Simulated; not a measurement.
In doubt: masses and optical values from hybrid runs of this build are listed as unsure (in some of the runs), which bears on the screening that GW takes from such a start.

Two G0W0 runs on GaN (honeycomb monolayer).

The cell holds 2 atoms: 1 Ga and 1 N. Cell: a = 3.212 Å, b = 3.212 Å, c = 23.200 Å, α = 90.0°, β = 90.0°, γ = 120.0°. Vacuum lies along c.

```xyz
2
Lattice="3.2122 0.0000 0.0000 -1.6061 2.7818 0.0000 0.0000 0.0000 23.2000" Properties=species:S:1:pos:R:3
Ga    0.0000    1.8545   11.6000
N     1.6061    0.9273   11.6000
```

The structure was relaxed with PBE. The runs that relaxed it are not among those shown.

The first (start PBE, 3×3×1 mesh, 252 empty bands, screening to 66 eV, PAW set soft_1 files; 1 × NVIDIA H100 80GB HBM3 (shared by 6 runs) with 3 threads of AMD EPYC 7R13 (Zen 3), shared host) gave, on its mesh: starting gap 2.12 eV, G0W0 gap 3.45 eV, mean of 1 + 4πα/V (set by the cell height) 2.09, 8.8 s.

**Question.** The second changes start from PBE to HSE06 and mesh from 3×3×1 to 9×9×1. What does it give?

It gave: starting gap 3.41 eV, G0W0 gap 4.86 eV, mean of 1 + 4πα/V (set by the cell height) 1.37, 45 s. The G0W0 gap moves by +1.41 eV, +1.28 eV from the start and +0.13 eV from the correction. Σc changes by −0.76 eV at the valence top and +1.04 eV at the conduction bottom, and Σx − Vxc between them by −1.67 eV.

Limits: not at the basis limit; coarse mesh for a sheet; no spin-orbit coupling.

[Paths, hosts, dates, memory and timing lines, banners, echoed tables and standing remarks are left out of the program output.]

[Logs are printed without paths, hosts, clocks, repeated set-up lines and the standing remarks that a program may print on its own settings, such as how far it seeks lower states.]

[Runs of the session that timed out or met a known fault of the program may be left out.]

[Cells called generated may have been cut or substituted from an entry of the Crystallography Open Database or the Materials Project.]

[Hosts, paths, dates, database ids (printed as entryN), source tags and the programs' standing remarks are cut or masked in the printed files.]
